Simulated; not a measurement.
# Mo chain started as a strip of triangles: period, moment and channels by functional, part 2 of 4

Aim: how far do the period, the moment and the conductance of the Mo chain started as a strip of triangles depend on the functional, the datasets and spin-orbit coupling, and at what cost?

DFT PBE, plane waves, PAW; relaxation of a chain's period (the session's first sound run).

So far. Step 2 (Relaxation of atoms and period, level PBE, cutoff 420 …): The cell's length comes to 3.093 Å with no moment.

### 3. The wire at its relaxed period, level PBE, cutoff 420 eV

This step: DFT PBE, plane waves, PAW; channels and complex bands of a perfect chain.

At the relaxed period the Bloch states of the perfect chain are found at each energy: those that move forward count the open channels, and those that decay describe how a disturbance dies away inside the wire itself. An energy step of 0.035 eV is under the 0.039 eV that the program asks for its thermal average at 300 K.

The input, input.yaml:

```yaml
crystal:
  lattice:
    - [9.0, 0.0, 0.0]
    - [0.0, 7.5, 0.0]
    - [0.0, 0.0, 3.0931373231]
  atoms:
    - { symbol: Mo, position: [0.41187965, 0.5, 0.0] }
    - { symbol: Mo, position: [0.58812035, 0.5, 0.5] }
kpoints:
  mp_grid: { grid: [1, 1, 26] }
  band_path: { path: ["Γ", Z], npoints: 60 }
scf:
  occupations: { method: fermi_dirac, width: 0.05 }
hamiltonian:
  xc: pbe
output:
  transmission:
    e_range: [-2, 2]
    de: 0.035
    kmesh: [1, 1]
    reduced_basis: true
    leads: [[0, 0]]
  dos: { projected: true, e_range: [-6, 4] }
  write_potential: true
  write_density: true
  volumetric_format: npy
  elf: true
```

On the command line:

```sh
> dft run input.yaml --threads 4 --pin off --max-ram 8192MiB --backend cpu --events-out ev --progress --plain --runs-dir out
```

Numbers of over 12 decimals in the logs are rounded to 6 here.

The program printed:

```text
[...]
Crystal: 2 atoms, lattice volume = 208.787 Å³
Basis set: ecut = 420 eV, 4085 PW (Γ)
Bands: 18, of which v1, the nominal top of the filled ones, is band 14 counted from 1 (13 counted from 0)
Symmetry: 8 space group operations
[...]
k-points: 14 of 26
[...]
SCF iter   1: F=—  HF=-9906.056866 eV  |F-HF|=—  |Δ(HF+E_count)|=         —  Δρ=9.76e-3  dr2=1.31e-1  ethr=1.77e-3  ⟨swp⟩=5.9  Hψ=1243  notcnv=0
[...]
SCF iter   8: F=-9906.046648 eV  HF=-9906.046648 eV  |F-HF|=1.21e-8  |Δ(HF+E_count)|=   2.13e-7  Δρ=2.71e-6  dr2=1.94e-8  ethr=3.57e-10  ⟨swp⟩=3.4  Hψ=709  notcnv=0
SCF 1 converged in 8 iterations: F = -9906.046648 eV  dr2 = 1.94e-8
[...]
NSCF: frozen V_eff on 61 k-points
transmission: 4 of 24 steps passed
transmission: 8 of 24 steps passed
[...]
transmission: 24 of 24 steps passed
WARN: The output density's exchange-correlation potential varies sharply where the density is thin. Do not read a vacuum level from v_tot or v_xc, or from such a field of the output density. On a cell that repeats whose density bears no net charge and no dipole along the vacuum's axis use v_es (v_loc + v_h of the components); under efield.dipole_correction with no amplitude use v_es + v_field, which holds any externa [...]
Second SCF, for the conductance: iteration 1, dr2 6.838e-4 eV
Second SCF, for the conductance: iteration 2, dr2 1.256e-4 eV
Second SCF, for the conductance: iteration 3, dr2 2.274e-5 eV
Second SCF, for the conductance: iteration 4, dr2 2.472e-6 eV
Second SCF, for the conductance: iteration 5, dr2 2.562e-7 eV
Second SCF, for the conductance: iteration 6, dr2 2.092e-8 eV
transmission: 4 of 24 steps passed
transmission: 8 of 24 steps passed
[...]
transmission: 24 of 24 steps passed
SCF converged after 8 iterations
Free energy (F): -9906.046648 eV
[...]
Internal energy: -9906.036936 eV  (E = F + TS)
E sigma→0 (E₀):  -9906.041792 eV
Entropy (-TS):   -0.009713 eV (-4.856 meV/atom)
Fermi energy:    0.424147 eV
[...]
--- Band table (eV; the first three rows and the last of 14) ---
  k-point 0: bands = [... 10 lower, -2.1823, -1.6175, -1.6009, -0.3379, 0.4970, 0.6879, 1.6386, 1.6891]
  k-point 1: bands = [... 10 lower, -2.1946, -1.6093, -1.6032, -0.4446, 0.5392, 0.7962, 1.6594, 1.6992]
  k-point 2: bands = [... 10 lower, -2.2264, -1.6352, -1.5605, -0.6831, 0.6584, 1.0391, 1.6263, 1.7211]
  k-point 13: bands = [... 10 lower, -1.3971, -1.3971, 0.1764, 0.1764, 0.9107, 0.9107, 2.2287, 2.2287]
--- Transmission ---
  basis      : 595 plane waves across, 4 finite elements along
  points     : 1, standing for a mesh of 1 x 1
  filling    : by a second SCF (6 iterations) under fermi_dirac of width 0.025852 eV on a mesh of 1 x 1 x 53, whose Fermi level is 0.434470 eV
  energies   : 115 from -2.000000 to 1.990000 eV about the Fermi level, 0.035000 eV apart; the leads are filled to 0.000000 eV, and channels, transmission and decay are at -0.005000 eV
  crystal 0  : Mo2, at the sites [0, 0], period 3.0931 Å: whole cells are its period
    offset         : up to 0.0000 Å between an atom of the period and one for which it stands
    filled         : 0.0 meV under the level at which it is neutral
    channels       : 0.000000e0 a spin
    conductance    : 1.9057e13 S/m² at 300 K; may be off by some 0.4 % by where its bands' edges are placed, 0.0 % from the distance to neutral
    slowest decay  : 0.0574 /Å at (0.0000, 0.0000)
```

Run time: 52 s. Hardware: 4 threads of Arm Neoverse V2, shared host; peak memory 0.68 GiB.

Numbers from this step:

- energy at zero smearing: -9906.0418 eV
- channels at the energy nearest the Fermi level, one spin: 0
- conductance of the lead as this run defines it: 0.1660 G₀
- slowest decay in the lead at the energy nearest the Fermi level: 0.0574 Å⁻¹
- band gap: 0.1574 eV

The open channels of the lead, one spin by energy, zero at the Fermi level:

| energy (eV) | open channels of the lead, one spin |
| --- | --- |
| -2.000 | 5 |
| -1.790 | 5 |
| -1.615 | 5 |
| -1.405 | 5 |
| -1.195 | 3 |
| -0.985 | 3 |
| -0.810 | 3 |
| -0.600 | 2 |
| -0.390 | 2 |
| -0.215 | 2 |
| -0.005 | 0 |
| 0.205 | 1 |
| 0.415 | 2 |
| 0.590 | 4 |
| 0.800 | 4 |
| 1.010 | 4 |
| 1.185 | 4 |
| 1.395 | 5 |
| 1.605 | 5 |
| 1.815 | 3 |

The slowest values at each energy, most degenerate partners merged, listed up to 1.5 1/Å. The Im kz of the slowest decaying states by energy, zero at the Fermi level:

| energy (eV) | decay 1 (Å⁻¹) | decay 2 (Å⁻¹) | decay 3 (Å⁻¹) | decay 4 (Å⁻¹) |
| --- | --- | --- | --- | --- |
| -2.000 | 0.0917 | 0.335 | 0.655 | 0.930 |
| -1.790 | 0.349 | 0.482 | 0.900 | 1.07 |
| -1.615 | 0.353 | 0.511 | 0.874 | 1.05 |
| -1.405 | 0.350 | 0.528 | 0.841 | 1.02 |
| -1.195 | 0.0743 | 0.340 | 0.534 | 0.807 |
| -0.985 | 0.155 | 0.324 | 0.532 | 0.772 |
| -0.810 | 0.184 | 0.306 | 0.525 | 0.741 |
| -0.600 | 0.0797 | 0.201 | 0.277 | 0.513 |
| -0.390 | 0.108 | 0.205 | 0.237 | 0.495 |
| -0.215 | 0.113 | 0.192 | 0.199 | 0.475 |
| -0.005 | 0.0574 | 0.100 | 0.102 | 0.186 |
| 0.205 | 0.0559 | 0.0927 | 0.170 | 0.409 |
| 0.415 | 0.0586 | 0.151 | 0.362 | 0.472 |
| 0.590 | 0.151 | 0.311 | 0.418 | 0.619 |
| 0.800 | 0.176 | 0.223 | 0.342 | 0.534 |
| 1.010 | 0.0824 | 0.194 | 0.241 | 0.413 |
| 1.185 | 0.0891 | 0.205 | 0.233 | 0.241 |
| 1.395 | 0.109 | 0.214 | 0.349 | 0.811 |
| 1.605 | 0.179 | 0.220 | 0.431 | 0.773 |
| 1.815 | 0.00355 | 0.197 | 0.222 | 0.487 |

Electronic bands along the path, in eV, zero at the Fermi level:

| point | band 11 | band 12 | band 13 | band 14 | band 15 | band 16 | band 17 | band 18 |
| --- | --- | --- | --- | --- | --- | --- | --- | --- |
| Γ | -2.61 | -2.04 | -2.02 | -0.76 | 0.07 | 0.26 | 1.21 | 1.26 |
| halfway | -2.42 | -2.30 | -1.76 | -1.49 | 0.95 | 1.00 | 1.73 | 1.79 |
| Z | -1.82 | -1.82 | -0.25 | -0.25 | 0.49 | 0.49 | 1.80 | 1.80 |

Electrostatic potential energy in the ca plane at fractional y = 0.500, with atoms of Mo within 0.2 Å of it. With pseudopotentials it is smooth inside the atoms' cores, unlike the true potential.

Values in eV, 24 rows by 16 columns, each cell a mean:
```
  4   4   4   4   4   4   4   4   4   4   4   4   4   4   4   4
  4   4   3   3   3   3   3   3   3   3   3   3   3   3   3   4
  3   3   3   3   3   3   3   3   3   3   3   3   3   3   3   3
  3   3   3   3   3   3   3   3   3   3   3   3   3   3   3   3
  3   3   3   3   3   3   2   2   2   2   2   3   3   3   3   3
  3   3   3   2   2   1   1   0   0   0   1   1   2   2   3   3
  2   2   1   0  -1  -3  -5  -6  -7  -6  -5  -3  -1   0   1   2
  1   1  -1  -3  -8 -15 -24 -31 -34 -31 -24 -15  -8  -3  -1   1
  0   0  -3 -10 -24 -42 -59 -69 -71 -69 -59 -42 -24 -10  -3   0
  0  -1  -5 -15 -35 -57 -75 -78 -78 -78 -75 -57 -35 -15  -5  -1
 -4  -4  -6 -13 -28 -47 -64 -73 -75 -73 -64 -47 -28 -13  -6  -4
-25 -24 -19 -15 -16 -23 -33 -41 -44 -41 -33 -23 -16 -15 -19 -24
-64 -61 -51 -36 -21 -12 -10 -10 -10 -10 -10 -12 -21 -36 -51 -61
-78 -78 -73 -55 -33 -15  -5  -2  -1  -2  -5 -15 -33 -55 -73 -78
-77 -77 -69 -52 -31 -13  -4  -1   0  -1  -4 -13 -31 -52 -69 -77
-54 -51 -41 -28 -15  -6  -2   0   1   0  -2  -6 -15 -28 -41 -51
-15 -14 -11  -7  -3  -1   1   2   2   2   1  -1  -3  -7 -11 -14
 -2  -2  -1   0   1   1   2   3   3   3   2   1   1   0  -1  -2
  1   2   2   2   2   3   3   3   3   3   3   3   2   2   2   2
  3   3   3   3   3   3   3   3   3   3   3   3   3   3   3   3
  3   3   3   3   3   3   3   3   3   3   3   3   3   3   3   3
  3   3   3   3   3   3   3   3   3   3   3   3   3   3   3   3
  3   3   3   3   4   4   4   4   4   4   4   4   4   3   3   3
  4   4   4   4   4   4   4   4   4   4   4   4   4   4   4   4
```
Columns run along c (3.1 Å; values clipped at the 3rd and 97th percentile), rows up along a (9.0 Å). Atoms in or near the plane, at fractional coordinates: Mo at (0.00, 0.41), Mo at (0.50, 0.59).

Valence density in the ca plane at fractional y = 0.500, with atoms of Mo within 0.2 Å of it. It is the smooth field of the valence electrons, not physical close to the nuclei.

Values in e/Å³, 24 rows by 16 columns, each cell a mean:
```
0.0 0.0 0.0 0.0 0.0 0.0 0.0 0.0 0.0 0.0 0.0 0.0 0.0 0.0 0.0 0.0
0.0 0.0 0.0 0.0 0.0 0.0 0.0 0.0 0.0 0.0 0.0 0.0 0.0 0.0 0.0 0.0
0.0 0.0 0.0 0.0 0.0 0.0 0.0 0.0 0.0 0.0 0.0 0.0 0.0 0.0 0.0 0.0
0.0 0.0 0.0 0.0 0.0 0.0 0.0 0.0 0.0 0.0 0.0 0.0 0.0 0.0 0.0 0.0
0.0 0.0 0.0 0.0 0.0 0.0 0.0 0.0 0.0 0.0 0.0 0.0 0.0 0.0 0.0 0.0
0.0 0.0 0.0 0.0 0.1 0.1 0.1 0.1 0.1 0.1 0.1 0.1 0.1 0.0 0.0 0.0
0.1 0.1 0.1 0.1 0.1 0.2 0.3 0.3 0.3 0.3 0.3 0.2 0.1 0.1 0.1 0.1
0.1 0.1 0.2 0.2 0.4 0.7 1.2 1.7 1.9 1.7 1.2 0.7 0.4 0.2 0.2 0.1
0.2 0.2 0.3 0.5 1.2 2.6 4.3 5.4 5.7 5.4 4.3 2.6 1.2 0.5 0.3 0.2
0.3 0.3 0.4 0.7 1.8 3.9 5.9 6.6 6.5 6.6 5.9 3.9 1.8 0.7 0.4 0.3
0.5 0.5 0.6 0.8 1.6 3.1 4.8 5.7 5.9 5.7 4.8 3.1 1.6 0.8 0.6 0.5
1.5 1.4 1.2 1.1 1.1 1.5 2.1 2.6 2.8 2.6 2.1 1.5 1.1 1.1 1.2 1.4
4.6 4.4 3.5 2.3 1.3 0.9 0.8 0.8 0.8 0.8 0.8 0.9 1.3 2.3 3.5 4.4
6.4 6.5 5.7 3.8 1.8 0.8 0.5 0.4 0.4 0.4 0.5 0.8 1.8 3.8 5.7 6.5
6.3 6.3 5.4 3.5 1.6 0.6 0.4 0.3 0.2 0.3 0.4 0.6 1.6 3.5 5.4 6.3
3.8 3.5 2.6 1.5 0.7 0.3 0.2 0.2 0.2 0.2 0.2 0.3 0.7 1.5 2.6 3.5
0.7 0.6 0.5 0.3 0.2 0.1 0.1 0.1 0.1 0.1 0.1 0.1 0.2 0.3 0.5 0.6
0.1 0.1 0.1 0.1 0.1 0.1 0.1 0.0 0.0 0.0 0.1 0.1 0.1 0.1 0.1 0.1
0.0 0.0 0.0 0.0 0.0 0.0 0.0 0.0 0.0 0.0 0.0 0.0 0.0 0.0 0.0 0.0
0.0 0.0 0.0 0.0 0.0 0.0 0.0 0.0 0.0 0.0 0.0 0.0 0.0 0.0 0.0 0.0
0.0 0.0 0.0 0.0 0.0 0.0 0.0 0.0 0.0 0.0 0.0 0.0 0.0 0.0 0.0 0.0
0.0 0.0 0.0 0.0 0.0 0.0 0.0 0.0 0.0 0.0 0.0 0.0 0.0 0.0 0.0 0.0
0.0 0.0 0.0 0.0 0.0 0.0 0.0 0.0 0.0 0.0 0.0 0.0 0.0 0.0 0.0 0.0
0.0 0.0 0.0 0.0 0.0 0.0 0.0 0.0 0.0 0.0 0.0 0.0 0.0 0.0 0.0 0.0
```
Columns run along c (3.1 Å), rows up along a (9.0 Å). Atoms in or near the plane, at fractional coordinates: Mo at (0.00, 0.41), Mo at (0.50, 0.59).

ELF in the ca plane at fractional y = 0.500, with atoms of Mo within 0.2 Å of it. It is the smooth field of the valence electrons, not physical close to the nuclei.

Values, 24 rows by 16 columns, each cell a mean:
```
0.00 0.00 0.00 0.00 0.00 0.00 0.00 0.00 0.00 0.00 0.00 0.00 0.00 0.00 0.00 0.00
0.01 0.01 0.01 0.01 0.01 0.02 0.02 0.03 0.03 0.03 0.02 0.02 0.01 0.01 0.01 0.01
0.02 0.02 0.03 0.03 0.04 0.06 0.07 0.08 0.09 0.08 0.07 0.06 0.04 0.03 0.03 0.02
0.05 0.05 0.06 0.08 0.10 0.12 0.14 0.16 0.16 0.16 0.14 0.12 0.10 0.08 0.06 0.05
0.11 0.12 0.13 0.15 0.17 0.19 0.21 0.22 0.22 0.22 0.21 0.19 0.17 0.15 0.13 0.12
0.21 0.21 0.21 0.21 0.22 0.22 0.23 0.23 0.23 0.23 0.23 0.22 0.22 0.21 0.21 0.21
0.31 0.29 0.25 0.23 0.24 0.26 0.28 0.30 0.30 0.30 0.28 0.26 0.24 0.23 0.25 0.29
0.34 0.30 0.23 0.23 0.31 0.44 0.55 0.60 0.61 0.60 0.55 0.44 0.31 0.23 0.23 0.30
0.35 0.28 0.20 0.25 0.49 0.70 0.74 0.69 0.64 0.69 0.74 0.70 0.49 0.25 0.20 0.28
0.42 0.35 0.23 0.28 0.53 0.71 0.68 0.48 0.32 0.48 0.68 0.71 0.53 0.28 0.23 0.35
0.42 0.40 0.33 0.31 0.45 0.63 0.69 0.64 0.58 0.64 0.69 0.63 0.45 0.31 0.33 0.40
0.45 0.44 0.42 0.37 0.37 0.43 0.52 0.56 0.56 0.56 0.52 0.43 0.37 0.37 0.42 0.44
0.64 0.65 0.64 0.54 0.40 0.33 0.36 0.39 0.40 0.39 0.36 0.33 0.40 0.54 0.64 0.65
0.40 0.53 0.69 0.68 0.50 0.29 0.28 0.39 0.45 0.39 0.28 0.29 0.50 0.68 0.69 0.53
0.46 0.57 0.72 0.72 0.53 0.27 0.20 0.30 0.38 0.30 0.20 0.27 0.53 0.72 0.72 0.57
0.70 0.71 0.70 0.59 0.39 0.23 0.21 0.28 0.34 0.28 0.21 0.23 0.39 0.59 0.70 0.71
0.42 0.41 0.37 0.31 0.25 0.23 0.25 0.30 0.34 0.30 0.25 0.23 0.25 0.31 0.37 0.41
0.25 0.24 0.24 0.23 0.23 0.23 0.24 0.25 0.26 0.25 0.24 0.23 0.23 0.23 0.24 0.24
0.23 0.23 0.22 0.21 0.20 0.18 0.17 0.16 0.16 0.16 0.17 0.18 0.20 0.21 0.22 0.23
0.19 0.19 0.18 0.16 0.13 0.11 0.09 0.08 0.07 0.08 0.09 0.11 0.13 0.16 0.18 0.19
0.12 0.12 0.11 0.09 0.07 0.05 0.04 0.03 0.03 0.03 0.04 0.05 0.07 0.09 0.11 0.12
0.05 0.05 0.04 0.03 0.03 0.02 0.01 0.01 0.01 0.01 0.01 0.02 0.03 0.03 0.04 0.05
0.01 0.01 0.01 0.01 0.01 0.01 0.00 0.00 0.00 0.00 0.00 0.01 0.01 0.01 0.01 0.01
0.00 0.00 0.00 0.00 0.00 0.00 0.00 0.00 0.00 0.00 0.00 0.00 0.00 0.00 0.00 0.00
```
Columns run along c (3.1 Å), rows up along a (9.0 Å). Atoms in or near the plane, at fractional coordinates: Mo at (0.00, 0.41), Mo at (0.50, 0.59).

By hand: the program gives 1.9057 × 10^13 S/m² over the cell's cross-section of 67.50 Å² = 6.750 × 10^-19 m², so one cell conducts 1.286 × 10^-5 S. Divided by G0 = 2e²/h = 7.748 × 10^-5 S this is 0.166 G0, a resistance of 77.7 kΩ.

At the computed energy nearest the Fermi level there are 0 channels a spin, and the thermal average gives 0.166 G₀; the gap is 0.16 eV.

### 4. The relaxed wire, cutoff 500 eV

This step: DFT r2SCAN, plane waves, PAW; relaxation of a chain's period.

The relaxation is repeated under another functional. r2SCAN also reads the kinetic-energy density; it often gives larger moments and wider gaps than PBE, at a higher cost. Against the first PBE run of this kind, the cutoff is 500 eV against 420.

The input, input.yaml:

```yaml
crystal:
  lattice:
    - [9.0, 0.0, 0.0]
    - [0.0, 7.5, 0.0]
    - [0.0, 0.0, 3.01378]
  atoms:
    - { symbol: Mo, position: [0.356951111, 0.5, 0.0], spin: 3.0 }
    - { symbol: Mo, position: [0.643048889, 0.5, 0.5], spin: 3.0 }
magnetization:
  spin_polarized: true
kpoints:
  mp_grid: { grid: [1, 1, 27] }
scf:
  occupations: { method: fermi_dirac, width: 0.05 }
hamiltonian:
  xc: r2scan
relax:
  cell: { fix: [a, b, alpha, beta, gamma] }
  max_steps: 60
```

The program printed:

```text
[...]
Crystal: 2 atoms, lattice volume = 203.430 Å³
Basis set: ecut = 500 eV, 5173 PW (Γ), exchange–correlation on 288×240×96 points (64 copies of the dense FFT grid, shifted against one another)
Bands: 21, of which v1, the nominal top of the filled ones, is band 14 counted from 1 (13 counted from 0)
Symmetry: 8 space group operations
[...]
-0.000000      -0.000000      -0.008155
  P = ⅓ Tr σ = -0.1836 GPa (-1.836 kbar)
--- Relaxed structure (10 steps of the walk, 9 accepted, 1 SCFs on fresh bases) ---
[...]
cell:  # Å, volume = 208.7757 Å³
    - [9.0, 0.0, 0.0]
    - [0.0, 7.5, 0.0]
    - [0.0, 0.0, 3.092973]
  atoms:
    - { symbol: Mo, position: [0.413407, 0.500000, 0.0] }
    - { symbol: Mo, position: [0.586593, 0.500000, 0.5] }
[key lines of the parts left out:]
SCF converged after 14 iterations
Magnetization: 0.0000 μB (14.0000 up, 14.0000 down)
Free energy (F): -9928.803598 eV
Fermi energy:    0.485129 eV
```

The job ended after 1.8 min (4 threads; peak memory 0.99 GiB; 6.9 min of CPU time).

Step by step:

| step | energy less that of the first step (eV) | largest force component (eV/Å) | pressure (GPa) | volume (Å³) |
| --- | --- | --- | --- | --- |
| 1 | 0.0000 | 1.0240 | -1.71 | 203.43 |
| 2 | -0.7664 | 2.4437 | -3.92 | 195.16 |
| 3 | -1.9446 | 2.1895 | -1.14 | 186.74 |
| 4 | -1.5182 | 7.2648 | 8.52 | 185.66 |
| 5 | -2.2790 | 1.9524 | 0.35 | 189.95 |
| 6 | -2.5936 | 0.0207 | 1.61 | 194.90 |
| 7 | -2.7106 | 1.8218 | 1.75 | 202.33 |
| 8 | -2.8025 | 0.3039 | -0.09 | 209.41 |
| 9 | -2.8045 | 0.0316 | -0.18 | 208.53 |
| 10 | -2.8045 | 0.0074 | -0.18 | 208.78 |
| 11* | -2.8049 | 0.0075 | -0.18 | 208.78 |

Relaxation steps marked * repeat the geometry before them on a plane-wave basis chosen anew for their cell, so energy and pressure can jump there. Relaxation step 4 was tried and not accepted.

Forces are held to the 8 operations that the run works with; a distortion that breaks them can't arise in this run.

| cell as run | before | after | change |
| --- | --- | --- | --- |
| c (Å) | 3.014 | 3.093 | +2.6 % |

The atoms that moved most (Å, along periodic axes as changes of fractional coordinates times the final cell, across vacuum about the mean position):

| atom | dx | dy | dz | length |
| --- | --- | --- | --- | --- |
| Mo1 | 0.508 | 0.000 | 0.000 | 0.508 |
| Mo2 | -0.508 | 0.000 | 0.000 | 0.508 |

Final coordinates:

```cif
data_structure
_symmetry_space_group_name_H-M 'P 1'
_symmetry_Int_Tables_number 1
_cell_length_a 9.0000
_cell_length_b 7.5000
_cell_length_c 3.0930
_cell_angle_alpha 90.000
_cell_angle_beta 90.000
_cell_angle_gamma 90.000
_cell_volume 208.78
loop_
_atom_site_label
_atom_site_type_symbol
_atom_site_fract_x
_atom_site_fract_y
_atom_site_fract_z
_atom_site_occupancy
Mo1 Mo 0.41341 0.50000 0.00000 1
Mo2 Mo 0.58659 0.50000 0.50000 1
```

The cell's length comes to 3.093 Å, -0.0 % against the first run, with no moment.

### 5. Bands of the perfect wire, level r2SCAN, cutoff 500 eV

This step: DFT r2SCAN, plane waves, PAW; channels and complex bands of a perfect chain.

The channels are counted again under r2SCAN, at the period that it gave. Its window is narrower, to save time.

The input, input.yaml:

```yaml
crystal:
  lattice:
    - [9.0, 0.0, 0.0]
    - [0.0, 7.5, 0.0]
    - [0.0, 0.0, 3.0929734503]
  atoms:
    - { symbol: Mo, position: [0.413407166, 0.5, 0.0] }
    - { symbol: Mo, position: [0.586592834, 0.5, 0.5] }
kpoints:
  mp_grid: { grid: [1, 1, 26] }
  band_path: { path: ["Γ", Z], npoints: 60 }
scf:
  occupations: { method: fermi_dirac, width: 0.05 }
hamiltonian:
  xc: r2scan
output:
  transmission:
    e_range: [-0.7, 0.7]
    de: 0.035
    kmesh: [1, 1]
    reduced_basis: true
    leads: [[0, 0]]
  dos: { projected: true, e_range: [-6, 4] }
```

The program printed:

```text
[...]
Crystal: 2 atoms, lattice volume = 208.776 Å³
Basis set: ecut = 500 eV, 5317 PW (Γ), exchange–correlation on 288×240×96 points (64 copies of the dense FFT grid, shifted against one another)
Bands: 18, of which v1, the nominal top of the filled ones, is band 14 counted from 1 (13 counted from 0)
Symmetry: 8 space group operations
[...]
k-points: 14 of 26
[...]
k-point 13: bands = [... 10 lower, -1.4802, -1.4802, 0.1141, 0.1141, 1.0652, 1.0652, 2.4971, 2.4971]
--- Transmission ---
  basis      : 711 plane waves across, 5 finite elements along
  points     : 1, standing for a mesh of 1 x 1
[...]
crystal 0  : Mo2, at the sites [0, 0], period 3.0930 Å: whole cells are its period
[...]
filled         : 0.1 meV over the level at which it is neutral
    channels       : 0.000000e0 a spin
[...]
slowest decay  : 0.0706 /Å at (0.0000, 0.0000)
[key lines of the parts left out:]
SCF converged after 8 iterations
Free energy (F): -9928.803555 eV
Fermi energy:    0.484064 eV
```

Elapsed: 81 s, on 4 threads; peak memory 1 GiB; 4.2 min of CPU time.

Table of open channels of the lead, one spin by energy, zero at the Fermi level:

| energy (eV) | open channels of the lead, one spin |
| --- | --- |
| -0.700 | 2 |
| -0.630 | 2 |
| -0.560 | 2 |
| -0.490 | 2 |
| -0.420 | 2 |
| -0.350 | 2 |
| -0.315 | 2 |
| -0.245 | 2 |
| -0.175 | 2 |
| -0.105 | 0 |
| -0.035 | 0 |
| 0.000 | 0 |
| 0.035 | 0 |
| 0.105 | 0 |
| 0.175 | 1 |
| 0.245 | 1 |
| 0.315 | 2 |
| 0.350 | 2 |
| 0.420 | 2 |
| 0.490 | 4 |
| 0.560 | 4 |
| 0.630 | 4 |
| 0.700 | 4 |

At the computed energy nearest the Fermi level there are 0 channels a spin, and the thermal average gives 0.0291 G₀; the gap is 0.24 eV.

Between step 3 and this run (r2SCAN and cutoff 500 eV) the value for the conductance of the lead as this run defines it moves from 0.166 G₀ to 0.0291 G₀ (-82 %).

(Continued in part 3 of 4.)

[Logs are printed without paths, hosts, clocks, repeated set-up lines and the standing remarks that a program may print on its own settings, such as how far it seeks lower states.]

[Hosts, paths, dates, database ids (printed as entryN), source tags and the programs' standing remarks are cut or masked in the printed files.]
